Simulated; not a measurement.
**YAlSe3 (model cell, started as cubic perovskite with Al in the octahedra): phonon inputs changed**

Wanted: the effect of changed and faulty phonon settings on YAlSe3 (model cell, started as cubic perovskite with Al in the octahedra).

Calculated with an electronic-structure code; DFT PBEsol, scalar-relativistic, plane waves, PAW; PAW set soft_1.

Report form: the programs' logs are mostly left out.

The structure was built from a prototype and need not be the compound's stable phase.

## (1) Starting point

The structure is cubic, space group Pm-3m (No. 221). The conventional cell has a = 4.832 Å, b = 4.832 Å, c = 4.832 Å, α = 90.00°, β = 90.00°, γ = 90.00°. Y has 12 Se at 3.42 Å nearest. Al has 6 Se at 2.42 Å nearest. Nearest to Se lie 2 Al at 2.42 Å and 4 Y at 3.42 Å. Farther neighbours and most contacts between anions are not listed.

As a file:

```
Y Al Se
1.0
     4.83233    0.00000    0.00000
     0.00000    4.83233    0.00000
     0.00000    0.00000    4.83233
Y Al Se
1 1 3
Direct
  0.00000 0.00000 0.00000
  0.50000 0.50000 0.50000
  0.50000 0.50000 0.00000
  0.50000 0.00000 0.50000
  0.00000 0.50000 0.50000
```

## (2) Modes at Γ

The cell comes from relaxations at this level that are not shown. The zone centre comes first: it holds the modes that light can see, as far as symmetry allows. No field response is asked, since the mesh shows no gap.

File input.yaml:

```yaml
crystal:
  lattice:
    - [4.8323304856, 0.0, 0.0]
    - [0.0, 4.8323304856, 0.0]
    - [0.0, 0.0, 4.8323304856]
  atoms:
    - { symbol: "Y", position: [0.0, 0.0, 0.0] }
    - { symbol: Al, position: [0.5, 0.5, 0.5] }
    - { symbol: Se, position: [0.5, 0.5, 0.0] }
    - { symbol: Se, position: [0.5, 0.0, 0.5] }
    - { symbol: Se, position: [0.0, 0.5, 0.5] }
kpoints:
  mp_grid: { grid: [8, 8, 8] }
hamiltonian:
  xc: pbesol
  pseudopotentials: { kind: paw, paw: { folder: soft_1 }, xc_functional: pbe }
scf:
  occupations: { method: methfessel_paxton, width: 0.2 }
output:
  eigenvalues: true
phonons:
  method: dfpt
```

Started as:

```
$ dft run input.yaml --threads 4 --pin off --max-ram 16384MiB --backend cpu --events-out ev --progress --plain --runs-dir out
```

Elapsed: 77 s, on 4 threads of Arm Neoverse V1, shared host; peak memory 1.9 GiB.

Numbers from this step:

```
volume per atom                                         : 22.57 Å³
gap on the k-mesh                                       : 0 eV
sum-rule residual before enforcement                    : 4.78e-5 eV/Å²
point group                                             : m-3m
highest optical mode at the zone centre (no LO-TO term) : 345.9 cm⁻¹
lowest optical zone-centre mode                         : -126.4 cm⁻¹
```

Patterns of degenerate modes are one choice out of their space. The modes at Γ (shares of kinetic energy by element, %) (negative means imaginary):

| mode | frequency (cm⁻¹) | symmetry | Y % | Al % | Se % |
| --- | --- | --- | --- | --- | --- |
| 1 | -126.4 | T1u | 62 | 1 | 37 |
| 2 | -126.4 | T1u | 62 | 1 | 37 |
| 3 | -126.4 | T1u | 62 | 1 | 37 |
| 4 | -107.0 | T2u | 0 | 0 | 100 |
| 5 | -107.0 | T2u | 0 | 0 | 100 |
| 6 | -107.0 | T2u | 0 | 0 | 100 |
| 7 | 0.0 | acoustic | 25 | 8 | 67 |
| 8 | 0.0 | acoustic | 25 | 8 | 67 |
| 9 | 0.0 | acoustic | 25 | 8 | 67 |
| 10 | 56.3 | T1u | 12 | 31 | 56 |
| 11 | 56.3 | T1u | 12 | 31 | 56 |
| 12 | 56.3 | T1u | 12 | 31 | 56 |
| 13 | 345.9 | T1u | 0 | 60 | 40 |
| 14 | 345.9 | T1u | 0 | 60 | 40 |
| 15 | 345.9 | T1u | 0 | 60 | 40 |

Displacements in mode 1 (-126.4 cm⁻¹), the largest set to 1:
```
Y1   0.02  0.11  1.00
Al2  0.00  0.02  0.17
Se3 -0.01 -0.07 -0.03
Se4 -0.01  0.00 -0.58
Se5  0.00 -0.07 -0.58
```

Displacements in mode 5 (-107.0 cm⁻¹), the largest set to 1:
```
Y1   0.00  0.00  0.00
Al2  0.00  0.00  0.00
Se3  0.00 -1.00  0.00
Se4  0.00  0.00  0.81
Se5  0.00  1.00 -0.81
```

Before it was imposed, the acoustic sum rule was missed by 4.8e-5 eV/Å². Small misses are needed for a sound result but don't prove that mesh and cutoff are converged. The lowest optical mode is imaginary, 126.4i cm⁻¹, so the energy falls along it.

## (3) Response at finite wavevector

Stability and thermal properties need the whole zone. Linear response on a 2×2×2 q mesh gives force constants as far as a supercell of that size would.

Edit input.yaml of step 2 so:

```diff
@@ -22 +22,8 @@
   method: dfpt
+  qmesh: [2, 2, 2]
+  temperatures: { t_max: 1000, t_step: 50 }
+  qpath:
+    path:
+      - [[0.0, 0.0, 0.0], [0.0, 0.5, 0.0], [0.5, 0.5, 0.0], [0.0, 0.0, 0.0], [0.5, 0.5, 0.5], [0.0, 0.5, 0.0]]
+      - [[0.5, 0.5, 0.5], [0.5, 0.5, 0.0]]
+    npoints: 10
```

The job ended after 6 min (4 threads; peak memory 1.6 GiB; 23 min of CPU time).

Numbers from this step:

```
sum-rule residual before enforcement                    : 4.19e-5 eV/Å²
lowest frequency on the path                            : -166.7 cm⁻¹
highest frequency on the path or at a solved wavevector : 353.8 cm⁻¹
lowest mode on the q mesh (acoustic modes at Γ apart)   : -166.7 cm⁻¹
```

Frequencies (cm⁻¹) solved at each irreducible wavevector; negative means imaginary. Frequencies by wavevector, by row:

| q in reciprocal lattice units | star | mode 1 | mode 2 | mode 3 | mode 4 | mode 13 | mode 14 | mode 15 |
| --- | --- | --- | --- | --- | --- | --- | --- | --- |
| 0 0 0 | 1 | -126.4 | -126.4 | -126.4 | -107 | 345.9 | 345.9 | 345.9 |
| 0 0 -0.5 | 3 | -116.5 | -116.5 | -96.1 | -75 | 322.1 | 344.8 | 344.8 |
| 0 -0.5 -0.5 | 3 | -145.4 | -127.4 | -127.4 | -63.1 | 336.1 | 336.1 | 343.4 |
| -0.5 -0.5 -0.5 | 1 | -166.7 | -166.7 | -166.7 | -117 | 353.8 | 353.8 | 353.8 |

Symmetry leaves 4 wavevectors to solve. The lowest mode among them, the acoustic zeros apart, lies at q = (-0.5, -0.5, -0.5) and is imaginary, 166.7i cm⁻¹, so the energy falls along it.

## (4) Test: Raman on, field off

The change under test: Raman on, field off. Against the base run the input also has no q mesh and a cap on SCF iterations.

This step: DFT PBEsol, scalar-relativistic, plane waves, PAW.

input.yaml, the sections that differ from step 3:

```yaml
scf:
  occupations: { method: methfessel_paxton, width: 0.2 }
  max_iter: 100
phonons:
  method: dfpt
  raman: true
  dielectric: false
# crystal, kpoints, hamiltonian, output: as in step 3
```

Run time: 0.03 s. Hardware: 4 threads; peak memory 0.031 GiB.

The input was rejected at the start.

The program's message: “Error: invalid value for `phonons.raman`: set without dielectric: true under method: dfpt — Raman tensors are formed of the response to a field; remove raman, or set dielectric: true”

The fault put into the input: Raman tensors without the field response.

## (5) Test: first element's mass doubled

The change under test: first element's mass doubled. Force constants stay, and frequencies scale with the masses.

This step: DFT PBEsol, scalar-relativistic, plane waves, PAW; PAW set soft_1.

input.yaml, the sections that differ from step 4:

```yaml
scf:
  occupations: { method: methfessel_paxton, width: 0.2 }
phonons:
  method: dfpt
  qmesh: [2, 2, 2]
  temperatures: { t_max: 1000, t_step: 50 }
  qpath:
    path:
      - [[0.0, 0.0, 0.0], [0.0, 0.5, 0.0], [0.5, 0.5, 0.0], [0.0, 0.0, 0.0], [0.5, 0.5, 0.5], [0.0, 0.5, 0.0]]
      - [[0.5, 0.5, 0.5], [0.5, 0.5, 0.0]]
    npoints: 10
  masses: [{ species: "Y", mass: 177.812 }]
# crystal, kpoints, hamiltonian, output: as in step 4
```

It took 4.8 min on 4 threads; peak memory 1.6 GiB.

The run was cut off at the time limit after its SCF cycle had converged; no result of it is taken.

The program's message: “Warning: R”

## (6) Summary of results

```json
{
  "highest optical mode at the zone centre (no LO-TO term), base": "346 cm⁻¹",
  "lowest optical zone-centre mode, base": "-126 cm⁻¹"
}
```

What this shows: With Raman on, field off the run was refused at the start: Raman tensors without the field response. With first element's mass doubled the run was stopped at its time limit after 288 s, which says nothing on the setting. The base run itself has imaginary modes: it ran to its end, but the structure is not a minimum. With no gap, or one that is small against the smearing, the frequencies hang on the k mesh and the smearing, most of all near Kohn anomalies. The PAW files were made for PBE and serve the other functionals too. The starting cell was built on a prototype and not taken from a measurement, so the phase need not exist. These are harmonic frequencies at zero temperature: anharmonic shifts, linewidths and thermal expansion are left out.

[Logs are printed without paths, hosts, clocks, repeated set-up lines and the standing remarks that a program may print on its own settings, such as how far it seeks lower states.]

[Hosts, paths, dates, database ids (printed as entryN), source tags and the programs' standing remarks are cut or masked in the printed files.]
